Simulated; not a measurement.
# 1T-NiTe2 monolayer in a perpendicular field, part 2 of 2

What dipole does a perpendicular field induce in the 1T-NiTe2 monolayer? A positive field points along +c.

Plane-wave DFT, PBE-D3(BJ), built-in PAW.

So far. Step 2 (Relaxing the slab): The lattice constant a goes from 3.780 to 3.669 Å.

## 3. Single point, field 0, start network

A sawtooth potential applies the field, turning back in the middle of the vacuum. With the dipole correction the typed value is the field outside the slab. The induced dipole is small, so the SCF threshold is tight.

The cell differs from the one that the last finished run ended in (c 36.004 → 20.869 Å).

The input, input.yaml:

```yaml
crystal:
  lattice:
    - [3.6694851591, 0.0, 0.0]
    - [-1.8347425796, 3.1778673666, 0.0]
    - [0.0, 0.0, 20.8693352554]
  atoms:
    - { symbol: Te, position: [0.6666666667, 0.3333333333, 0.431254752] }
    - { symbol: Ni, position: [0.0, 0.0, 0.5] }
    - { symbol: Te, position: [0.3333333333, 0.6666666667, 0.568745248] }
kpoints:
  mp_grid: { grid: [12, 12, 1] }
  band_path:
    path: [[0, 0, 0], [0.5, 0, 0], [0.33333333, 0.33333333, 0], [0, 0, 0]]
    npoints: 16
hamiltonian:
  xc: pbe
  dispersion: d3bj
scf:
  occupations: { method: fermi_dirac, width: 0.02585 }
  convergence: { dr2_threshold: 1.0e-10 }
efield:
  axis: 3
  dipole_correction: true
  ramp_position: 0.97
  ramp_width: 0.06
  amplitude: 0
output:
  dos: { projected: true, e_range: [-6, 5] }
  write_potential: true
  write_density: true
  volumetric_format: npy
  elf: true
```

Launch:

```
> dft run input.yaml --threads 2 --pin off --max-ram 3072MiB --backend cpu --events-out ev --progress --plain --runs-dir out
```

Numbers of over 12 decimals in the logs are rounded to 6 here.

The program printed:

```text
[...]
Crystal: 3 atoms, lattice volume = 243.360 Å³
Basis set: ecut = 420 eV, 4713 PW (Γ)
Bands: 30, of which v1, the nominal top of the filled ones, is band 25 counted from 1 (24 counted from 0)
Symmetry: 6 space group operations
k-points: 19 of 144 (time reversal used)
[...]
SCF iter   1: F=—  HF=-19801.035510 eV  |F-HF|=—  |Δ(HF+E_count)|=         —  Δρ=2.87e-3  dr2=2.19e-2  ethr=1.77e-3  p=0.000 e·Å  D=8.71e-15 V/Å  ΔV_dip=-0.00 eV  dr2_dipole=4.40e-8  V_vac-E_F(+/−)=4.47/4.47 eV  ⟨swp⟩=10.2  Hψ=3006  notcnv=0
efield: sawtooth ramp at fractional position 0.9700 (set: `efield.ramp_position`, or a place that a band, a saddle search or an elastic batch's reference lends), width 0.0600; the density the first Hamiltonian is built on has a dipole p = 0.000 e·Å; the dipole correction subtracts the counter field D = 8.71e-15 V/Å, which shifts the + side's vacuum level by -0.00 eV against the − side's; the planar-averaged density in the ramp window peaks in size at 1.5e-5 e/Å³
[...]
SCF iter   2: F=—  HF=-19801.033356 eV  |F-HF|=—  |Δ(HF+E_count)|=   2.15e-3  Δρ=2.13e-3  dr2=7.55e-3  ethr=4.37e-5  p=-0.000 e·Å  D=-1.62e-5 V/Å  ΔV_dip=0.00 eV  dr2_dipole=2.43e-8  V_vac-E_F(+/−)=4.47/4.47 eV  ⟨swp⟩=3.8  Hψ=1069  notcnv=0  defer=5
[...]
SCF iter  10: F=-19801.034005 eV  HF=-19801.034005 eV  |F-HF|=7.02e-10  |Δ(HF+E_count)|=   3.62e-9  Δρ=1.84e-7  dr2=6.47e-11  ethr=1.00e-12  p=-0.000 e·Å  D=-1.00e-8 V/Å  ΔV_dip=0.00 eV  dr2_dipole=8.88e-15  V_vac-E_F(+/−)=4.47/4.47 eV  ⟨swp⟩=6.4  Hψ=1803  notcnv=0
SCF 1 converged in 10 iterations: F = -19801.034005 eV  dr2 = 6.47e-11
[...]
NSCF: frozen V_eff on 49 k-points
efield: sawtooth ramp at fractional position 0.9700 (kept from the solve that this one continues, or follows in the run), width 0.0600; the density the first Hamiltonian is built on has a dipole p = -0.000 e·Å; the dipole correction subtracts the counter field D = -1.00e-8 V/Å, which shifts the + side's vacuum level by +0.00 eV against the − side's; the planar-averaged density in the ramp window peaks in size at 1.2e-5 e/Å³
WARN: The output density's exchange-correlation potential varies sharply where the density is thin. Do not read a vacuum level from v_tot or v_xc, or from such a field of the output density. On a cell that repeats whose density bears no net charge and no dipole along the vacuum's axis use v_es (v_loc + v_h of the components); under efield.dipole_correction with no amplitude use v_es + v_field, which holds any externa [...]
SCF converged after 10 iterations
Free energy (F): -19801.034005 eV
[...]
Internal energy: -19801.028202 eV  (E = F + TS)
E sigma→0 (E₀):  -19801.031104 eV
Entropy (-TS):   -0.005803 eV (-1.934 meV/atom)
Fermi energy:    0.250242 eV
Dipole field:    D = 0.000000 V/Å  (p = 0.000000 e·Å, saw-weighted, corrected)
Work function:   Φ+ = 4.4739 eV   Φ− = 4.4739 eV
Levels:          The Fermi level and band energies are counted from a zero that moves with the ramp; work functions are not
[...]
--- Band table (eV; the first three rows and the last of 19) ---
  k-point 0: bands = [... 21 lower, -1.6694, -0.9190, 1.0288, 1.0288, 2.1636, 2.1636, 3.9672, 4.3817, ... 1 higher]
  k-point 1: bands = [... 21 lower, -1.7078, -0.7905, 0.4471, 0.8268, 1.6411, 2.1123, 4.0925, 4.4728, ... 1 higher]
  k-point 2: bands = [... 21 lower, -1.8331, -0.6178, -0.4722, 0.3395, 0.7165, 1.9832, 4.4034, 4.7109, ... 1 higher]
  k-point 18: bands = [... 21 lower, -2.7063, -1.9877, -1.4249, -1.4249, 0.4462, 0.4462, 4.4212, 6.4602, ... 1 higher]
```

Wall time 29 s (2 threads of Intel Xeon at 2.50GHz (Skylake/Cascade Lake), shared host); peak memory 0.57 GiB.

This step gave:

* energy at zero smearing: -19801.0311 eV
* work function, upper face: 4.474 eV
* dipole along the normal: 1.41e-7 e·Å

Running mean over a fixed 2.8 Å (it still follows the layers) of the planar mean; the ramp of the sawtooth is left out. Table of electron's electrostatic potential energy less the Fermi level by z:

| z (Å) | electron's electrostatic potential energy less the Fermi level (eV) |
| --- | --- |
| 3.0 | 4.47 |
| 3.5 | 4.47 |
| 4.0 | 4.47 |
| 4.5 | 4.47 |
| 5.0 | 4.47 |
| 5.5 | 4.45 |
| 6.0 | 4.37 |
| 6.5 | 4.09 |
| 7.0 | 3.10 |
| 7.5 | 1.91 |
| 8.0 | 0.936 |
| 8.5 | -0.816 |
| 9.0 | -2.97 |
| 9.5 | -4.78 |
| 10.0 | -5.44 |
| 10.5 | -5.63 |
| 11.0 | -5.33 |
| 11.5 | -4.42 |
| 12.0 | -2.38 |
| 12.5 | -0.301 |
| 13.0 | 1.26 |
| 13.5 | 2.16 |
| 14.0 | 3.44 |
| 14.5 | 4.21 |
| 15.0 | 4.40 |
| 15.5 | 4.45 |
| 16.0 | 4.47 |
| 16.5 | 4.47 |
| 17.0 | 4.47 |
| 17.5 | 4.47 |

The density of states has structure finer than the step of the table below, so its rows give means over 0.2 eV, whole bins alone (the curve runs from -6 to 1.99 eV). Peaks (eV: height): -4.81: 13.7, -3.68: 7.02, -3.38: 29.7, -3.02: 5.80, -2.17: 13.1, -1.78: 6.26, 0.70: 5.16.

Density of states against energy, zero at the Fermi level; means over each step:

| energy (eV) | density of states (states/eV a cell) |
| --- | --- |
| -5.8 | 1.03 |
| -5.6 | 1.60 |
| -5.4 | 0.924 |
| -5.2 | 0.762 |
| -5.0 | 1.46 |
| -4.8 | 5.86 |
| -4.6 | 3.62 |
| -4.4 | 2.14 |
| -4.2 | 1.43 |
| -4.0 | 1.07 |
| -3.8 | 1.98 |
| -3.6 | 4.02 |
| -3.4 | 10.1 |
| -3.2 | 1.96 |
| -3.0 | 3.03 |
| -2.8 | 2.63 |
| -2.6 | 4.74 |
| -2.4 | 3.73 |
| -2.2 | 8.36 |
| -2.0 | 4.54 |
| -1.8 | 4.96 |
| -1.6 | 4.21 |
| -1.4 | 3.08 |
| -1.2 | 2.34 |
| -1.0 | 2.56 |
| -0.8 | 1.90 |
| -0.6 | 1.37 |
| -0.4 | 0.584 |
| -0.2 | 0.847 |
| 0.0 | 2.24 |
| 0.2 | 2.19 |
| 0.4 | 3.27 |
| 0.6 | 3.16 |
| 0.8 | 2.45 |
| 1.0 | 2.46 |
| 1.2 | 2.10 |
| 1.4 | 1.67 |
| 1.6 | 0.847 |
| 1.8 | 0.548 |

Projected DOS per atom over height of the atomic layer and energy from the Fermi level. Layers: Te Ni Te from below.

Ten even steps from '_' (0.08 states/eV) to '@' (5.71 states/eV), each cell a mean:
```
______
______
..__..
......
......
..__..
______
..__..
......
..--..
..==..
__@@__
__++__
__::__
..**..
..--..
______
..__..
--..--
______
______
______
```
Columns: height of the atomic layer (Å) from 9 to 11.9; rows upwards: energy from the Fermi level (eV) from -5.96 to 1.96.

The electronic bands at the labelled points (eV, zero at the Fermi level):

| point | band 22 | band 23 | band 24 | band 25 | band 26 | band 27 | band 28 | band 29 |
| --- | --- | --- | --- | --- | --- | --- | --- | --- |
| Γ | -1.92 | -1.17 | 0.78 | 0.78 | 1.91 | 1.91 | 3.72 | 4.13 |
| halfway | -2.21 | -1.43 | -1.01 | -0.49 | 0.17 | 1.58 | 4.26 | 4.71 |
| M | -2.21 | -2.12 | -1.99 | -1.82 | 0.73 | 1.35 | 3.19 | 5.18 |
| halfway | -2.54 | -2.17 | -1.79 | -1.64 | 0.28 | 0.64 | 4.13 | 5.74 |
| K | -2.96 | -2.24 | -1.68 | -1.68 | 0.20 | 0.20 | 4.17 | 6.21 |
| halfway | -2.17 | -1.52 | -1.49 | -0.67 | 0.27 | 0.84 | 4.84 | 4.91 |
| Γ | -1.92 | -1.17 | 0.78 | 0.78 | 1.91 | 1.91 | 3.72 | 4.13 |

Electrostatic potential energy in the ca plane at fractional y = 0.000, with atoms of Ni within 0.2 Å of it. With pseudopotentials it is smooth inside the atoms' cores, unlike the true potential.

Ten even steps from '0' (-25 eV) to '9' (5 eV), each cell a mean:
```
99999999999999999999971000279999999999999999
99999999999999999999885101688999999999999999
99999999999999999988777767777889999999999999
99999999999999999986567888765689999999999999
99999999999999999875457898754579999999999999
99999999999999999876457888754679999999999999
99999999999999999987777888777789999999999999
99999999999999999998887424788899999999999999
99999999999999999999973000489999999999999999
99999999999999999999971000179999999999999999
```
Columns run along c (16.0 Å, from fractional 0.08 to 0.85 of the cell; values clipped at the 3rd and 97th percentile), rows up along a (3.7 Å). Atoms in or near the plane, at fractional coordinates: Ni at (0.50, 0.00).

Valence density in the ca plane at fractional y = 0.000, with atoms of Ni within 0.2 Å of it. It is the smooth field of the valence electrons, not physical close to the nuclei.

Ten steps, logarithmic in the rise over the least value, from '0' (0 e/Å³) to '9' (47 e/Å³), each cell a mean:
```
00000000000000000000013786200000000000000000
00000000000000000000001343100000000000000000
00000000000000000000011111110000000000000000
00000000000000000001111000111100000000000000
00000000000000000001111000111100000000000000
00000000000000000001111000111100000000000000
00000000000000000000111000111000000000000000
00000000000000000000001222100000000000000000
00000000000000000000012575200000000000000000
00000000000000000000014897310000000000000000
```
Columns run along c (16.0 Å, from fractional 0.08 to 0.85 of the cell), rows up along a (3.7 Å). Atoms in or near the plane, at fractional coordinates: Ni at (0.50, 0.00).

ELF in the ca plane at fractional y = 0.000, with atoms of Ni within 0.2 Å of it. It is the smooth field of the valence electrons, not physical close to the nuclei.

Ten even steps from '0' (0.00) to '9' (0.69), each cell a mean:
```
00000000000000000012323575322210000000000000
00000000000000001134542343245421000000000000
00000000000000013567775323577765310000000000
00000000000000136898777434777898631000000000
00000000000000258998776435777899742000000000
00000000000000247998777435777899742000000000
00000000000000125788876434678887421000000000
00000000000000001345663232466543100000000000
00000000000000000012332454233210000000000000
00000000000000000001223796322100000000000000
```
Columns run along c (16.0 Å, from fractional 0.08 to 0.85 of the cell), rows up along a (3.7 Å). Atoms in or near the plane, at fractional coordinates: Ni at (0.50, 0.00).

The work function of the upper face is 4.47 eV.

## 4. Atoms held, field 0.1 V/Å

Changes to input.yaml since step 3:

```diff
@@ -23,7 +23,6 @@
   dipole_correction: true
-  ramp_position: 0.97
-  ramp_width: 0.06
-  amplitude: 0
+  ramp_position: 0.9281
+  ramp_width: 0.1438
+  amplitude: 0.1
 output:
-  dos: { projected: true, e_range: [-6, 5] }
   write_potential: true
@@ -31,2 +30 @@
   volumetric_format: npy
-  elf: true
```

The program printed:

```text
[...]
Crystal: 3 atoms, lattice volume = 243.360 Å³
Basis set: ecut = 420 eV, 4713 PW (Γ)
Bands: 30, of which v1, the nominal top of the filled ones, is band 25 counted from 1 (24 counted from 0)
Symmetry: 6 space group operations
k-points: 19 of 144 (time reversal used)
[...]
k-point 0: bands = [... 21 lower, -1.6703, -0.9198, 1.0280, 1.0280, 2.1629, 2.1629, 3.8646, 4.4488, ... 1 higher]
  k-point 1: bands = [... 21 lower, -1.7086, -0.7913, 0.4463, 0.8260, 1.6403, 2.1116, 3.9822, 4.5505, ... 1 higher]
  k-point 2: bands = [... 21 lower, -1.8339, -0.6187, -0.4728, 0.3387, 0.7157, 1.9824, 4.2838, 4.8013, ... 1 higher]
  k-point 18: bands = [... 21 lower, -2.7028, -1.9885, -1.4268, -1.4245, 0.4449, 0.4460, 4.4201, 6.4376, ... 1 higher]
[key lines of the parts left out:]
SCF converged after 12 iterations
Free energy (F): -19801.035868 eV
Fermi energy:    0.249490 eV
Dipole field:    D = 0.027694 V/Å  (p = 0.037245 e·Å, saw-weighted, corrected)
```

It took 30 s on 2 threads; peak memory 0.52 GiB.

The dipole is 0.0372 e·Å.

## 5. Single point, field -0.1 V/Å

Changes to input.yaml since step 4:

```diff
@@ -25,3 +25,3 @@
   ramp_width: 0.1438
-  amplitude: 0.1
+  amplitude: -0.1
 output:
```

The program printed:

```text
[...]
Crystal: 3 atoms, lattice volume = 243.360 Å³
Basis set: ecut = 420 eV, 4713 PW (Γ)
Bands: 30, of which v1, the nominal top of the filled ones, is band 25 counted from 1 (24 counted from 0)
Symmetry: 6 space group operations
k-points: 19 of 144 (time reversal used)
[...]
k-point 0: bands = [... 21 lower, -1.6703, -0.9198, 1.0280, 1.0280, 2.1629, 2.1629, 3.8646, 4.4488, ... 1 higher]
  k-point 1: bands = [... 21 lower, -1.7086, -0.7913, 0.4463, 0.8260, 1.6403, 2.1116, 3.9822, 4.5505, ... 1 higher]
  k-point 2: bands = [... 21 lower, -1.8339, -0.6187, -0.4728, 0.3387, 0.7157, 1.9824, 4.2838, 4.8013, ... 1 higher]
  k-point 18: bands = [... 21 lower, -2.7028, -1.9885, -1.4268, -1.4245, 0.4449, 0.4460, 4.4201, 6.4376, ... 1 higher]
[key lines of the parts left out:]
SCF converged after 12 iterations
Free energy (F): -19801.035868 eV
Fermi energy:    0.249490 eV
Dipole field:    D = -0.027693 V/Å  (p = -0.037245 e·Å, saw-weighted, corrected)
```

The job ended after 31 s (2 threads; peak memory 0.52 GiB; 60 s of CPU time).

The dipole is -0.0372 e·Å.

## 6. Response, atoms held

This step: plane-wave DFT, PBE-D3(BJ), built-in PAW; response to a field along the normal, atoms held.

The dipoles give the slope, and the difference of two potentials shows where the field is screened.

This step gave:

```
equivalent conductor thickness p/(ε₀AE) : 5.779 Å
distance between the outer atoms        : 2.869 Å
```

Dipole of the cell against applied field:

```csv
applied field (V/Å),dipole of the cell (e·Å)
-0.1000,-0.0372
0.0000,1.4e-7
0.1000,0.0372
```

Local field over the applied field, running mean. From the potentials at -0.1 and 0.1 V/Å; running mean over 2.5 Å. The local field over applied field by z:

z (Å), local field over applied field and a bar:
```
     4.06      0.998 ##############################
     4.35      0.996 ##############################
     4.78      0.991 ##############################
     5.07      0.985 ##############################
     5.51      0.967 #############################
     5.80      0.946 ############################
     6.09      0.912 ###########################
     6.52      0.830 #########################
     6.81      0.752 #######################
     7.10      0.659 ####################
     7.54      0.509 ###############
     7.83      0.408 ############
     8.26      0.265 ########
     8.55      0.181 #####
     8.84      0.113 ###
     9.28      0.049 #
     9.57      0.027 #
     9.85      0.014 
    10.29      0.005 
    10.58      0.005 
    11.01      0.014 
    11.30      0.027 #
    11.59      0.049 #
    12.03      0.113 ###
    12.32      0.181 #####
    12.61      0.265 ########
    13.04      0.408 ############
    13.33      0.509 ###############
    13.77      0.659 ####################
    14.06      0.752 #######################
    14.35      0.830 #########################
    14.78      0.912 ###########################
    15.07      0.946 ############################
    15.36      0.967 #############################
    15.80      0.985 ##############################
    16.09      0.991 ##############################
    16.52      0.996 ##############################
    16.81      0.998 ##############################
```

Electrons, planar mean, per unit field. Induced electron density against z:

```csv
z (Å),induced electron density (e/Å³ per V/Å)
4.06,9.6e-6
4.49,2.3e-5
4.93,5.5e-5
5.36,1.2e-4
5.80,2.7e-4
6.23,5.8e-4
6.67,0.00116
7.10,0.00214
7.54,0.00319
7.97,0.003
8.41,0.00111
8.84,6.4e-4
9.28,2.8e-4
9.71,1.9e-4
10.14,-1.4e-4
10.72,1.4e-4
11.16,-1.9e-4
11.59,-2.8e-4
12.03,-6.4e-4
12.46,-0.00111
12.90,-0.003
13.33,-0.00319
13.77,-0.00214
14.20,-0.00116
14.64,-5.8e-4
15.07,-2.7e-4
15.51,-1.2e-4
15.94,-5.5e-5
16.38,-2.3e-5
16.81,-9.6e-6
```

By hand: between -0.1 and 0.1 V/Å the dipole changes by 0.07449 e·Å, a slope of 0.3724 e·Å²/V. A perfect conductor of thickness t has p = ε₀AEt, so t = 180.95 × 0.3724 / 11.661 = 5.78 Å (e/ε₀ = 180.95 V·Å, A in Å²).

The induced dipole is that of a conductor 5.78 Å thick.

## 7. What came out

- gap without field: none
- work function, upper face: 4.47 eV
- equivalent conductor thickness, atoms held: 5.78 Å

In words: The induced dipole equals that of a perfect conductor 5.78 Å thick, while the outer atoms lie 2.87 Å apart. There is no gap over 0.03 eV, with or without the field. The main runs have no spin polarisation; a magnetic state could lie lower and would change these results. Spin-orbit coupling is left out, which matters for the bands of elements this heavy.

[Logs are printed without paths, hosts, clocks, repeated set-up lines and the standing remarks that a program may print on its own settings, such as how far it seeks lower states.]

[Hosts, paths, dates, database ids (printed as entryN), source tags and the programs' standing remarks are cut or masked in the printed files.]

[Maps of the electrostatic potential energy from the program leave out the sawtooth potential of an applied field or a dipole correction, so their vacuum need not be flat; planar profiles and work functions include it.]

[The density of states shown here was stored with 400 of the rows of the run's finer table, so its peaks can read low, often by over a quarter, or be missed, and its means over a window can be off by a tenth or more.]
